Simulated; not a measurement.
## G0W0 on several functionals: K2CdSe2O6 (R-3m)

How much of the starting functional survives in the G0W0 gap of K2CdSe2O6 (R-3m)?

Method: G0W0 on several functionals, plane waves, PAW.

## Step 1: The structure

Symmetry: R-3m, No. 166, trigonal system. Conventional cell: a = 5.698 Å, b = 5.698 Å, c = 18.949 Å, α = 90.00°, β = 90.00°, γ = 120.00°. Nearest to K lie 9 O at 2.79 to 3.03 Å. Nearest to Cd lie 6 O at 2.33 Å. Nearest to Se lie 3 O at 1.72 Å. Nearest to O lie 1 Se at 1.72 Å and 1 Cd at 2.33 Å and 3 K at 2.79 to 3.03 Å. Farther neighbours and most contacts between anions are not listed.

As a file:

```cif
data_structure
_symmetry_space_group_name_H-M 'R-3m:H'
_symmetry_Int_Tables_number 166
_cell_length_a 5.6975
_cell_length_b 5.6975
_cell_length_c 18.9486
_cell_angle_alpha 90.000
_cell_angle_beta 90.000
_cell_angle_gamma 120.000
_cell_volume 532.69
loop_
_atom_site_label
_atom_site_type_symbol
_atom_site_symmetry_multiplicity
_atom_site_Wyckoff_symbol
_atom_site_fract_x
_atom_site_fract_y
_atom_site_fract_z
_atom_site_occupancy
K1 K 6 c 0.00000 0.00000 0.80284 1
Cd1 Cd 3 a 0.00000 0.00000 0.00000 1
Se1 Se 6 c 0.66667 0.33333 0.95631 1
O1 O 18 h 0.82420 0.17580 0.91802 1
```

Geometry: measured cell, ions relaxed with PBE. The runs that relaxed it are not among those shown.

## Step 2: G0W0 on LDA

G0W0 replaces the xc potential by the self-energy, built once from these orbitals. Only a window of levels is corrected, while the sums run over the empty bands that the input names. This step takes PAW set soft_1 files.

This step: G0W0 on LDA, plane waves, PAW; PAW set soft_1.

input.yaml reads:

```yaml
crystal:
  lattice:
    - [2.84875, 1.6447265794, 6.3162]
    - [-2.84875, 1.6447265794, 6.3162]
    - [0.0, -3.2894531587, 6.3162]
  atoms:
    - { symbol: K, position: [0.8028368916, 0.8028368916, 0.8028368916] }
    - { symbol: K, position: [0.1971631084, 0.1971631084, 0.1971631084] }
    - { symbol: Cd, position: [0.0, 0.0, 0.0] }
    - { symbol: Se, position: [0.6229802507, 0.6229802507, 0.6229802507] }
    - { symbol: Se, position: [0.3770197493, 0.3770197493, 0.3770197493] }
    - { symbol: O, position: [0.7422192338, 0.269620956, 0.7422192338] }
    - { symbol: O, position: [0.7422192338, 0.7422192338, 0.269620956] }
    - { symbol: O, position: [0.269620956, 0.7422192338, 0.7422192338] }
    - { symbol: O, position: [0.2577807662, 0.730379044, 0.2577807662] }
    - { symbol: O, position: [0.730379044, 0.2577807662, 0.2577807662] }
    - { symbol: O, position: [0.2577807662, 0.2577807662, 0.730379044] }
kpoints:
  mp_grid: { grid: [2, 2, 2] }
hamiltonian:
  xc: lda
  pseudopotentials: { kind: paw, paw: { folder: soft_1 }, xc_functional: pbe }
scf:
  occupations: { method: fixed }
gw:
  n_empty_bands: 403
  ecut_chi: 100
  qp_bands: [v3, c3]
  qp_kpoints: band_edges
  screening: { model: contour_deformation }
```

Started as:

```
$ dft run input.yaml --threads 2 --pin off --max-ram 92160MiB --backend cuda --events-out ev --progress --plain --runs-dir out --devices 1 --max-vram 13GiB
```

Numbers of over 12 decimals in the logs are rounded to 6 here.

Log:

```text
GPUs: using 1 of 1 available (devices: 1).
Engine: dft, x86_64-unknown-linux-gnu
Pseudopotentials: kind: paw
Pseudopotential: K, paw, valence charge 9, recommended cutoff 420 eV (normal), soft_1/K.paw
Pseudopotential: Cd, paw, valence charge 20, recommended cutoff 420 eV (normal), soft_1/Cd.paw
Pseudopotential: Se, paw, valence charge 16, recommended cutoff 420 eV (normal), soft_1/Se.paw
Pseudopotential: O, paw, valence charge 6, recommended cutoff 420 eV (normal), soft_1/O.paw
Functional definition: SPW92
  exchange = slater_x
  correlation = pw_c
device memory: the entry about to start is reckoned to put 2.9 GiB on a device that reports 57.5 GiB free (of which the cap on the GPU budget leaves the run 13.0 GiB)
GPU FFT provider: cuFFT
GPU libraries: cuBLAS 13.8.2, cuFFT 12.4.0, cuSOLVER 12.3.4
Crystal: 11 atoms, lattice volume = 177.564 Å³
Basis set: ecut = 420 eV, 3465 PW (Γ)
Bands: 64, of which v1, the nominal top of the filled ones, is band 53 counted from 1 (52 counted from 0)
Symmetry: 12 space group operations
Space group: R-3m (ITA 166), of the structure as read, at distance tolerance 5.6e-5 Å
k-points: 4 of 8
Non-local potential: K, projectors of the file, l = 0: 3, l = 1: 2, l = 2: 2
Non-local potential: Cd, projectors of the file, l = 0: 3, l = 1: 2, l = 2: 2, l = 3: 1
Non-local potential: Se, projectors of the file, l = 0: 2, l = 1: 2, l = 2: 3, l = 3: 1
Non-local potential: O, projectors of the file, l = 0: 2, l = 1: 2, l = 2: 1
PAW form: soft (Blöchl's): semilocal exchange-correlation on the pseudo side does not see the compensation charge
PAW frozen core: K, regenerated for the run's functional, and the local potential with it (the file was generated under x = pbe(κ = 0.804, μ = 0.219515), c = pbe(β = 0.066725))
PAW frozen core: Cd, regenerated for the run's functional, and the local potential with it (the file was generated under x = pbe(κ = 0.804, μ = 0.219515), c = pbe(β = 0.066725))
PAW frozen core: Se, regenerated for the run's functional, and the local potential with it (the file was generated under x = pbe(κ = 0.804, μ = 0.219515), c = pbe(β = 0.066725))
PAW frozen core: O, regenerated for the run's functional, and the local potential with it (the file was generated under x = pbe(κ = 0.804, μ = 0.219515), c = pbe(β = 0.066725))
PAW one-centre angular grid: K, 110 points (default); XC on 64 Gauss nodes
PAW one-centre angular grid: Cd, 590 points (default); XC on 64 Gauss nodes
PAW one-centre angular grid: Se, 590 points (default); XC on 64 Gauss nodes
PAW one-centre angular grid: O, 110 points (default); XC on 64 Gauss nodes
Initial density: superposition of atomic densities (chi_scale 0.1, normalization cell, long waves kept (reshape's long-wave potential 0.04 eV rms))
Initial wavefunctions: pseudopotential atomic-orbital guess
GPU buffer pool allocated for 110592 grid points (all kernels)
GPU transforms: local potential and band sums: pruned to the plane-wave sphere, on 48×48×48
Functional: x = slater, c = lda
SCF iter   1: F=—  HF=-25217.014815 eV  |F-HF|=—  |Δ(HF+E_count)|=         —  Δρ=8.61e-2  dr2=2.53e1  ethr=3.10e-3  ⟨swp⟩=5.0  Hψ=822  notcnv=0  defer=27
preconditioner: auto → Resta (q_TF=auto, 2.504 Å⁻¹)  ε∞=3.8  [insulator: Δε(μ)=2.553 eV  Ē_g=14.205 eV  n_scr=46 (ndim 8)  ℏωp=24.0 eV  f_vac=0.008  ε∞_Penn≈3.8]
SCF iter   2: F=—  HF=-25209.296995 eV  |F-HF|=—  |Δ(HF+E_count)|=    7.72e0  Δρ=3.38e-2  dr2=4.46e0  ethr=3.10e-3  ⟨swp⟩=3.5  Hψ=551  notcnv=0  defer=33
SCF iter   3: F=—  HF=-25207.668199 eV  |F-HF|=—  |Δ(HF+E_count)|=    1.63e0  Δρ=9.88e-3  dr2=2.98e-1  ethr=3.10e-3  ⟨swp⟩=3.2  Hψ=508  notcnv=0  defer=31
SCF iter   4: F=—  HF=-25207.566662 eV  |F-HF|=—  |Δ(HF+E_count)|=   1.02e-1  Δρ=4.27e-3  dr2=4.70e-2  ethr=2.81e-4  ⟨swp⟩=2.8  Hψ=440  notcnv=0  defer=28
SCF iter   5: F=—  HF=-25207.550609 eV  |F-HF|=—  |Δ(HF+E_count)|=   1.61e-2  Δρ=1.76e-3  dr2=5.40e-3  ethr=4.44e-5  ⟨swp⟩=3.0  Hψ=452  notcnv=0  defer=35
SCF iter   6: F=—  HF=-25207.549142 eV  |F-HF|=—  |Δ(HF+E_count)|=   1.47e-3  Δρ=8.51e-4  dr2=1.14e-3  ethr=5.10e-6  ⟨swp⟩=3.0  Hψ=452  notcnv=0  defer=35
SCF iter   7: F=—  HF=-25207.549093 eV  |F-HF|=—  |Δ(HF+E_count)|=   4.92e-5  Δρ=3.06e-4  dr2=1.80e-4  ethr=1.07e-6  ⟨swp⟩=2.0  Hψ=417  notcnv=0  defer=35
SCF iter   8: F=—  HF=-25207.549036 eV  |F-HF|=—  |Δ(HF+E_count)|=   5.76e-5  Δρ=7.28e-5  dr2=1.54e-5  ethr=1.69e-7  ⟨swp⟩=2.0  Hψ=446  notcnv=0  defer=30
SCF iter   9: F=—  HF=-25207.549037 eV  |F-HF|=—  |Δ(HF+E_count)|=   1.00e-6  Δρ=2.43e-5  dr2=1.67e-6  ethr=1.46e-8  ⟨swp⟩=2.5  Hψ=428  notcnv=0  defer=16
SCF iter  10: F=-25207.549037 eV  HF=-25207.549037 eV  |F-HF|=1.14e-8  |Δ(HF+E_count)|=   4.22e-7  Δρ=5.53e-6  dr2=8.76e-8  ethr=9.43e-11  ⟨swp⟩=11.2  Hψ=1200  notcnv=0
SCF 1 converged in 10 iterations: F = -25207.549037 eV  dr2 = 8.76e-8
  greatest PAW one-centre occupation: 1.000 electrons in one spin orbital (limit 2), on the Cd atom at site 2 (counted from 0), in its partial waves of l = 0
device memory: the entry about to start is reckoned to put 3.7 GiB on a device that reports 57.5 GiB free (of which the cap on the GPU budget leaves the run 13.0 GiB)
NSCF: frozen V_eff on 4 k-points
the band table was solved once the SCF had ended and its energy, with any forces and stress, was formed, with the checks that follow a solve (1012 applications of the Hamiltonian). They found nothing against the state; the energy, forces and stress were not computed again (output.eigenvalues in the input reference)
device memory: the entry about to start is reckoned to put 3.3 GiB on a device that reports 57.5 GiB free (of which the cap on the GPU budget leaves the run 13.0 GiB)
NSCF: frozen V_eff on 4 k-points
G₀W₀ screening: q 1/4
[... further progress lines ...]
device memory: the entry about to start is reckoned to put 1.3 GiB on a device that reports 57.5 GiB free (of which the cap on the GPU budget leaves the run 13.0 GiB)
NSCF: frozen V_eff on 1 k-points
device memory: the entry about to start is reckoned to put 1.3 GiB on a device that reports 60.9 GiB free (of which the cap on the GPU budget leaves the run 13.0 GiB)
NSCF: frozen V_eff on 1 k-points
device memory: the entry about to start is reckoned to put 1.3 GiB on a device that reports 60.9 GiB free (of which the cap on the GPU budget leaves the run 13.0 GiB)
NSCF: frozen V_eff on 1 k-points
SCF converged after 10 iterations
Free energy (F): -25207.549037 eV
Harris-Foulkes:  -25207.549037 eV  (|F-HF|=1.14e-8)
Internal energy: -25207.549037 eV  (E = F + TS)
E sigma→0 (E₀):  -25207.549037 eV
Fermi energy:    5.147523 eV
--- Per-component energies (eV) ---
  E_band       = -1631.879984
  E_kinetic    = 2171.224025
  E_local      = -13576.763503  (includes V_loc(G=0)·N_el)
  E_nonlocal   = -209.283531
  E_hartree    = 6251.445735
  E_xc         = -1010.374600
  E_vxc        = -1243.855756  (∫ρ·V_xc dr)
  E_paw        = -10451.280282  (= ΣΔE_a)
  E_vpaw       = -1276.102756  (= ΣTr[D̂ρ^β])
  E_aug_tail   = 0.004259  (compensation charges beyond the density's cutoff)
  E_ewald      = -8388.818959
  E_core_change = 6.297818  (= ΣΔE_core)
  E_smearing   = -0.000000  (= −TS)
  E_closure    = -0.000000  (closes the sum)
  Σ components = -25207.549037   (vs F -25207.549037, Δ=0.00e0)
--- Band table (eV) ---
  k-point 0: bands = [... 49 lower, 4.7931, 4.9205, 4.9205, 4.9643, 8.8000, 9.5869, 9.5869, 10.1806, ... 7 higher]
  k-point 1: bands = [... 49 lower, 4.5879, 4.6416, 4.9149, 5.1475, 9.5131, 9.6785, 10.4008, 11.2332, ... 7 higher]
  k-point 2: bands = [... 49 lower, 4.5759, 4.7528, 4.9878, 5.0734, 9.4553, 9.8450, 10.4340, 11.1861, ... 7 higher]
  k-point 3: bands = [... 49 lower, 4.8010, 4.8487, 4.8584, 4.9066, 9.1717, 9.5949, 9.7795, 9.7795, ... 7 higher]
--- G₀W₀: contour deformation, 6 samples at zero and on the imaginary axis and 1 off it, 8 q-points, 403 empty bands' worth ---
  eigenvalues of the whole cell's RPA ε∞ on this k-mesh (on a slab, of 1 + 4πα/V) = 2.7090, 3.7080, 3.7080; static W/v taken at q = 0 is 0.290356
  gw.qp_kpoints: band_edges: 4 of 4 stored k-points solved, in 1 pass; an edge of the gap read off the rows below is read off those points alone
    ik  band        ε_KS         Σx   Σc(E_QP)       V_xc       Z   E_QP_lin       E_QP  E_QP is
     0    51      4.9205   -27.9382     4.5001   -22.7758  0.7540     4.2515     4.2582  root
     0    52      4.9205   -27.9382     4.5001   -22.7758  0.7540     4.2515     4.2582  root
     0    53      4.9643   -26.3654     4.8893   -20.7782  0.7406     4.2582     4.2664  root
     0    54      8.8000   -10.0764    -4.1802   -15.6306  0.8235    10.1936    10.1739  root
     0    55      9.5869   -10.6570    -3.4136   -15.5090  0.8039    11.0487    11.0253  root
     0    56      9.5869   -10.6570    -3.4136   -15.5090  0.8039    11.0487    11.0253  root
     1    51      4.6416   -22.8945     3.4072   -18.7250  0.7645     3.8705     3.8793  root
     1    52      4.9149   -27.6959     4.5401   -22.5000  0.7524     4.2526     4.2592  root
     1    53      5.1475   -24.5230     3.6648   -20.1897  0.7609     4.4726     4.4790  root
     1    54      9.5131   -11.9663    -3.3606   -16.7355  0.8006    10.9434    10.9216  root
     1    55      9.6785   -11.3323    -3.2720   -16.0496  0.7989    11.1473    11.1237  root
     1    56     10.4008   -10.2830    -3.9121   -15.7605  0.8060    11.9983    11.9661  root
     2    51      4.7528   -23.3136     3.4610   -19.0906  0.7652     3.9821     3.9908  root
     2    52      4.9878   -27.9775     4.5504   -22.7825  0.7527     4.3370     4.3433  root
     2    53      5.0734   -23.9698     3.5343   -19.7573  0.7617     4.3887     4.3952  root
     2    54      9.4553   -11.5309    -3.4010   -16.3350  0.8028    10.8799    10.8583  root
     2    55      9.8450   -11.7162    -3.2889   -16.4709  0.7955    11.3360    11.3108  root
     2    56     10.4340   -11.2341    -3.8404   -16.6937  0.8013    12.0879    12.0532  root
     3    51      4.8487   -26.1702     4.8928   -20.5590  0.7400     4.1214     4.1304  root
     3    52      4.8584   -23.6186     3.4099   -19.5064  0.7642     4.1490     4.1561  root
     3    53      4.9066   -26.2645     4.8956   -20.6611  0.7404     4.1903     4.1988  root
     3    54      9.1717   -11.0543    -4.3031   -16.8898  0.8158    10.7307    10.7040  root
     3    55      9.5949   -10.1950    -3.9169   -15.5951  0.8185    11.1025    11.0779  root
     3    56      9.7795   -11.0673    -3.4626   -16.0003  0.7996    11.2754    11.2498  root
```

It took 9.7 s on 1 × NVIDIA H100 80GB HBM3 (shared by 6 runs) with 2 threads of AMD EPYC 7R13 (Zen 3), shared host; peak memory 1.4 GiB; 14 s of CPU time.

Reading the cycles: dr2 is the Hartree energy of the density residual (eV), the measure of convergence; HF is the Harris–Foulkes estimate of the energy, which meets the free energy F at convergence.

Numbers from this step:

| Property | Result |
| --- | --- |
| bands summed | 456 |
| RPA ε∞ on this mesh (eigenvalues) | 2.709, 3.708, 3.708 |
| plane waves in the screening matrix | 401 |
| q-points in the mesh | 8 |
| G0W0 gap on the mesh | 5.695 eV |
| k of the valence top | 0, 0, -0.5 |
| k of the conduction bottom | 0, 0, 0 |
| starting gap on the mesh | 3.652 eV |
| Z at the valence top | 0.7609 |
| Z at the conduction bottom | 0.8235 |
| least direct G0W0 gap on the computed points | 5.907 eV |

The gap on the mesh goes from 3.65 eV to 5.69 eV, a correction of +2.04 eV. Between the two edge states, bare exchange in place of the xc potential would open the gap by 9.89 eV, and correlation takes back 7.85 eV.

## Step 3: G0W0 on PBEsol

One-shot GW remembers its start. Another functional's orbitals and levels show by how much.

This step: G0W0 on PBEsol, plane waves, PAW; PAW set soft_1.

input.yaml, as its differences from that of step 2:

```diff
@@ -20,3 +20,3 @@
 hamiltonian:
-  xc: lda
+  xc: pbesol
   pseudopotentials: { kind: paw, paw: { folder: soft_1 }, xc_functional: pbe }
```

Log:

```text
GPUs: using 1 of 1 available (devices: 1).
[...]
GPU FFT provider: cuFFT
GPU libraries: cuBLAS 13.8.2, cuFFT 12.4.0, cuSOLVER 12.3.4
Crystal: 11 atoms, lattice volume = 177.564 Å³
Basis set: ecut = 420 eV, 3465 PW (Γ)
Bands: 64, of which v1, the nominal top of the filled ones, is band 53 counted from 1 (52 counted from 0)
Symmetry: 12 space group operations
[...]
k-points: 4 of 8
[...]
GPU buffer pool allocated for 110592 grid points (all kernels)
[...]
SCF iter   1: F=—  HF=-25438.118680 eV  |F-HF|=—  |Δ(HF+E_count)|=         —  Δρ=8.71e-2  dr2=2.52e1  ethr=3.10e-3  ⟨swp⟩=5.2  Hψ=824  notcnv=0  defer=26
[...]
SCF iter  11: F=-25428.851060 eV  HF=-25428.851060 eV  |F-HF|=7.47e-9  |Δ(HF+E_count)|=   2.58e-7  Δρ=2.11e-6  dr2=8.29e-9  ethr=9.43e-11  ⟨swp⟩=12.5  Hψ=1102  notcnv=0
SCF 1 converged in 11 iterations: F = -25428.851060 eV  dr2 = 8.29e-9
[...]
NSCF: frozen V_eff on 4 k-points
[...]
G₀W₀ screening: q 1/4
[... further progress lines ...]
[...]
SCF converged after 11 iterations
Free energy (F): -25428.851060 eV
[...]
Internal energy: -25428.851060 eV  (E = F + TS)
E sigma→0 (E₀):  -25428.851060 eV
Fermi energy:    5.421446 eV
[...]
--- Band table (eV) ---
  k-point 0: bands = [... 49 lower, 5.0522, 5.1819, 5.1819, 5.2216, 9.1639, 9.8960, 9.8960, 10.5242, ... 7 higher]
  k-point 1: bands = [... 49 lower, 4.8515, 4.9263, 5.1782, 5.4214, 9.8286, 9.9794, 10.7377, 11.5973, ... 7 higher]
  k-point 2: bands = [... 49 lower, 4.8371, 5.0383, 5.2492, 5.3458, 9.7725, 10.1418, 10.7706, 11.5477, ... 7 higher]
  k-point 3: bands = [... 49 lower, 5.0659, 5.1064, 5.1348, 5.1653, 9.5309, 9.9493, 10.0802, 10.0802, ... 7 higher]
[...]
0    51      5.1819   -27.9377     4.5461   -22.5493  0.7560     4.3286     4.3396  root
     0    52      5.1819   -27.9377     4.5461   -22.5493  0.7560     4.3286     4.3396  root
     0    53      5.2216   -26.3704     4.9349   -20.5588  0.7426     4.3318     4.3449  root
     0    54      9.1639    -9.9750    -4.1142   -15.2255  0.8254    10.3130    10.3002  root
     0    55      9.8960   -10.6435    -3.3340   -15.2317  0.8056    11.1671    11.1502  root
     0    56      9.8960   -10.6435    -3.3340   -15.2317  0.8056    11.1671    11.1502  root
     1    51      4.9263   -22.9065     3.4544   -18.4828  0.7665     3.9427     3.9570  root
     1    52      5.1782   -27.7021     4.5877   -22.2768  0.7544     4.3297     4.3406  root
[...]
3    53      5.1653   -26.2726     4.9417   -20.4434  0.7424     4.2643     4.2779  root
     3    54      9.5309   -10.9384    -4.2308   -16.4718  0.8179    10.8516    10.8335  root
     3    55      9.9493   -10.1563    -3.8461   -15.2625  0.8202    11.2262    11.2094  root
     3    56     10.0802   -11.0297    -3.3819   -15.7059  0.8016    11.3932    11.3745  root
```

Elapsed: 9.8 s, on 1 × NVIDIA H100 80GB HBM3 (shared by 6 runs) with 2 threads; peak memory 1.4 GiB; 13 s of CPU time.

Numbers from this step:

| Quantity | Value |
| --- | --- |
| bands summed | 456 |
| RPA ε∞ on this mesh (eigenvalues) | 2.658, 3.636, 3.636 |
| plane waves in the screening matrix | 401 |
| q-points in the mesh | 8 |
| G0W0 gap on the mesh | 5.745 eV |
| k of the valence top | 0, 0, -0.5 |
| k of the conduction bottom | 0, 0, 0 |
| starting gap on the mesh | 3.742 eV |
| Z at the valence top | 0.7630 |
| Z at the conduction bottom | 0.8254 |
| least direct G0W0 gap on the computed points | 5.955 eV |

Against the run with 2×2×2 mesh, 403 empty bands, screening to 100 eV, PAW set soft_1 files on LDA, the gap moves by +0.05 eV, while the start moved by +0.09 eV.

## Step 4: G0W0 on PBE

This step: G0W0 on PBE, plane waves, PAW; PAW set soft_1.

input.yaml, as its differences from that of step 3:

```diff
@@ -20,4 +20,4 @@
 hamiltonian:
-  xc: pbesol
-  pseudopotentials: { kind: paw, paw: { folder: soft_1 }, xc_functional: pbe }
+  xc: pbe
+  pseudopotentials: { kind: paw, paw: { folder: soft_1 } }
 scf:
```

Log:

```text
GPUs: using 1 of 1 available (devices: 1).
[...]
GPU FFT provider: cuFFT
GPU libraries: cuBLAS 13.8.2, cuFFT 12.4.0, cuSOLVER 12.3.4
Crystal: 11 atoms, lattice volume = 177.564 Å³
Basis set: ecut = 420 eV, 3465 PW (Γ)
Bands: 64, of which v1, the nominal top of the filled ones, is band 53 counted from 1 (52 counted from 0)
Symmetry: 12 space group operations
[...]
k-points: 4 of 8
[...]
1    52      5.2968   -27.7508     4.5855   -22.3534  0.7559     4.4748     4.4849  root
[...]
3    53      5.2825   -26.3652     4.9341   -20.5752  0.7440     4.4142     4.4266  root
     3    54      9.7566   -10.8868    -4.1989   -16.2915  0.8197    10.9773    10.9623  root
     3    55     10.1787   -10.1952    -3.8096   -15.1874  0.8215    11.3758    11.3614  root
     3    56     10.2561   -11.0412    -3.3493   -15.6450  0.8035    11.5276    11.5106  root
[key lines of the parts left out:]
SCF converged after 11 iterations
Free energy (F): -25671.963039 eV
Fermi energy:    5.537330 eV
```

Run time: 10 s. Hardware: 1 × NVIDIA H100 80GB HBM3 (shared by 6 runs) with 2 threads; peak memory 1.4 GiB.

Numbers from this step:

- bands summed: 456
- RPA ε∞ on this mesh (eigenvalues): 2.611, 3.543, 3.543
- plane waves in the screening matrix: 401
- G0W0 gap on the mesh: 5.744 eV
- k of the valence top: 0, 0, -0.5
- k of the conduction bottom: 0, 0, 0
- starting gap on the mesh: 3.863 eV
- least direct G0W0 gap on the computed points: 5.926 eV

Against the run with 2×2×2 mesh, 403 empty bands, screening to 100 eV, PAW set soft_1 files on PBEsol, the gap moves by −0.002 eV, while the start moved by +0.12 eV.

(Part 1 of 2 ends here.)

[Paths, hosts, dates, memory and timing lines, banners, echoed tables and standing remarks are left out of the program output.]

[Logs are printed without paths, hosts, clocks, repeated set-up lines and the standing remarks that a program may print on its own settings, such as how far it seeks lower states.]

[Runs of the session that timed out or met a known fault of the program may be left out.]

[Cells called generated may have been cut or substituted from an entry of the Crystallography Open Database or the Materials Project.]

[Hosts, paths, dates, database ids (printed as entryN), source tags and the programs' standing remarks are cut or masked in the printed files.]
